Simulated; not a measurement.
## Al2O3(0001) slab with H (126 atoms): a reference run and its variants

The cell holds 126 atoms: 48 Al, 72 O and 6 H. Cell: a = 4.759 Å, b = 9.518 Å, c = 41.627 Å, α = 90.0°, β = 90.0°, γ = 120.0°. It derives from Al2O3 (corundum). Corundum Al2O3 (cell 4.759, 4.759, 12.99, 90, 90, 120), (0001) slab of 2 repeat layers, 1 x 2 surface cells, 16 Å of vacuum; atoms within 3.5 Å of the bottom held; 6 H on top sites; displaced by a Gaussian of 0.03 Å. Regions: slab, 120 atoms (48 Al and 72 O); H adsorbates, 6 atoms (6 H). Vacuum lies along c.

Geometry: as built.

Reference run: Kohn-Sham DFT, PBE+D3(BJ), PAW (set soft_2), plane waves, cutoff 420 eV, k-mesh 4×2×1, fermi-dirac smearing of 0.025 eV.

```
r.m.s. force component                           : 1.426 eV/Å
spacing of highest filled and lowest empty level : 0.0185 eV
SCF cycles                                       : 24
time                                             : 15 min on 4 threads of Arm Neoverse N1, shared host
```

**Question.** The same geometry is run again with each of these changes. How far do the results move, and how long does each run take?
- functional PBEsol+D3(BJ)
- cutoff 350 eV
- cutoff 200 eV
- Γ point alone
- support functions medium

Differences are against the plane-wave reference (Kohn-Sham DFT, PBE+D3(BJ), PAW (set soft_2), plane waves), whose r.m.s. force component is 1.43 eV/Å. Energies are set beside the reference only for runs with its functional, potentials and electron count. Times are for 4 threads of Arm Neoverse N1, shared host. The reference's time includes the DOS and grids, which some other runs skip.

```csv
run,"Δ force, r.m.s. (meV/Å)",share of r.m.s. force (%),Δ energy (meV/atom),cycles,time,host memory (GiB)
reference,-,-,-,24,15 min,5.9
functional PBEsol+D3(BJ),51.5,3.61,-,22,14 min,5.9
cutoff 350 eV,12.3,0.863,53.7,24,12 min,5.5
cutoff 200 eV,464,32.5,3865,22,6.2 min,3.8
Γ point alone,200,14.0,-12.5,29,93 s,2.1
support functions medium,4.93,0.346,-4.71,36,14 min,5.0
```

The change to functional PBEsol+D3(BJ) moves the forces by 51 meV/Å r.m.s. (3.6 %). Among numerical settings the force difference runs from 4.9 meV/Å (support functions medium) to 464 meV/Å (cutoff 200 eV). In energy the support functions at preset levels lie below plane waves at 420 eV. Their grid holds more waves than that cutoff, so part of the difference is likely the reference's own basis error. The cell is under 6 Å thick along one periodic direction, so every atom has periodic images of itself close by, which move with it and show among its neighbours and in g(r). The slab bears a dipole and has periodic images along its normal, so a spurious field crosses the vacuum.

[Logs are printed without paths, hosts, clocks, repeated set-up lines and the standing remarks that a program may print on its own settings, such as how far it seeks lower states.]

[Hosts, paths, dates, database ids (printed as entryN), source tags and the programs' standing remarks are cut or masked in the printed files.]
